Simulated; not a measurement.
## Simulated STM of Pt(100)-(2x1)-Ag, hollow site

Wanted: filled- and empty-state images of Pt(100)-(2x1)-Ag, hollow site.

Main program and level: unnamed code; plane-wave DFT, PBE, built-in PAW, in the first sound run; inputs show where later runs differ.

### Step 1. Set-up

The cell holds 9 atoms: 8 Pt and 1 Ag. Cell: a = 5.544 Å, b = 2.772 Å, c = 24.971 Å, α = 90.0°, β = 90.0°, γ = 90.0°. Vacuum lies along c.

### Step 2. Relaxing the slab

The structure is relaxed first, because levels and dipoles at a surface follow the positions of the outer atoms.

Input file input.yaml:

```yaml
crystal:
  lattice:
    - [5.5437171645, 0.0, 0.0]
    - [0.0, 2.7718585823, 0.0]
    - [0.0, 0.0, 24.9705367732]
  atoms:
    - { symbol: Pt, position: [0.25, 0.5, 0.3404011727] }
    - { symbol: Pt, position: [0.75, 0.5, 0.3404011727] }
    - { symbol: Pt, position: [0.0, 0.0, 0.4188936784] }
    - { symbol: Pt, position: [0.5, 0.0, 0.4188936784] }
    - { symbol: Pt, position: [0.25, 0.5, 0.4973861841] }
    - { symbol: Pt, position: [0.75, 0.5, 0.4973861841] }
    - { symbol: Pt, position: [0.0, 0.0, 0.5758786898] }
    - { symbol: Pt, position: [0.5, 0.0, 0.5758786898] }
    - { symbol: Ag, position: [0.25, 0.5, 0.6595988273] }
kpoints:
  mp_grid: { grid: [5, 10, 1] }
hamiltonian:
  xc: pbe
scf:
  occupations: { method: fermi_dirac, width: 0.1 }
  convergence: { dr2_threshold: 1.0e-08 }
efield:
  axis: 3
  dipole_correction: true
  ramp_position: 0.97
  ramp_width: 0.06
relax:
  f_tol: 0.015
  max_steps: 90
  constraints: [{ sites: [0, 1, 2, 3] }]
output:
  write_potential: true
  write_density: true
  volumetric_format: npy
```

Run with:

```
$ dft run input.yaml --threads 4 --pin off --max-ram 6144MiB --backend cpu --events-out ev --progress --plain --runs-dir out
```

The runs that follow: images and spectra; another functional: hamiltonian.xc = "rpbe"; another functional: hamiltonian.xc = "r2scan"; the same run with other settings; A changed input: basis.xc_grid = 2. Settings of the main run: cutoff 420 eV, 12×22×1 k-mesh, Fermi-Dirac occupations, smearing width 0.05 eV, surface Pt(100)-(2x1)-Ag, hollow site, biases (-0.3, -1, -2, 0.3, 1, 2) V, heights (3.5) Å, PAW set soft 2.

Before running: what should come out for the filled states, sample bias -1 V, setpoint the mean density at 3.5 Å?

An odd count of 163 valence electrons without spin polarisation leaves states at the Fermi level. The bright spots lie over Ag in the filled states and over Ag in the empty states, with corrugations from 0.78 to 1.0 Å. Between 3 and 5 Å the density falls as exp(−2κz) with κ from 0.91 to 1.20 Å⁻¹, so the current drops by a factor of 6.2 to 11 per ångström.

- work function: 4.23 eV
- filled states, sample bias -0.3 V, setpoint the mean density at 3.5 Å: corrugation 0.81 Å, highest over Ag
- filled states, sample bias -1 V, setpoint the mean density at 3.5 Å: corrugation 0.78 Å, highest over Ag
- filled states, sample bias -2 V, setpoint the mean density at 3.5 Å: corrugation 0.79 Å, highest over Ag
- empty states, sample bias +0.3 V, setpoint the mean density at 3.5 Å: corrugation 0.83 Å, highest over Ag
- empty states, sample bias +1 V, setpoint the mean density at 3.5 Å: corrugation 0.96 Å, highest over Ag
- empty states, sample bias +2 V, setpoint the mean density at 3.5 Å: corrugation 1.0 Å, highest over Ag

The Tersoff-Hamann model takes an s-wave tip and leaves out forces between tip and sample. The in-plane cell was held at the value typed in, not relaxed. Spin-orbit coupling is left out, which matters for the bands of elements this heavy.

Measured cost of this study's runs, whether or not they are used above (AgPt8, 9 atoms), all on 4 threads of AMD EPYC 9R45 (Zen 5), shared host:

| run | level | k-mesh | cutoff | wall time |
| --- | --- | --- | --- | --- |
| relaxation of atoms | PBE | 5×10×1 | 420 eV | 31 s |
| SCF and DOS | PBE | 12×22×1 | 420 eV | 48 s |
| SCF | RPBE | 12×22×1 | 420 eV | 43 s |
| SCF | r2SCAN | 12×22×1 | 500 eV | 1.9 min |
| SCF (altered settings) | PBE | 3×6×1 | 420 eV | 4.2 s |
| SCF (altered settings) | PBE | 12×22×1 | 420 eV | 46 s |

[Logs are printed without paths, hosts, clocks, repeated set-up lines and the standing remarks that a program may print on its own settings, such as how far it seeks lower states.]

[Hosts, paths, dates, database ids (printed as entryN), source tags and the programs' standing remarks are cut or masked in the printed files.]
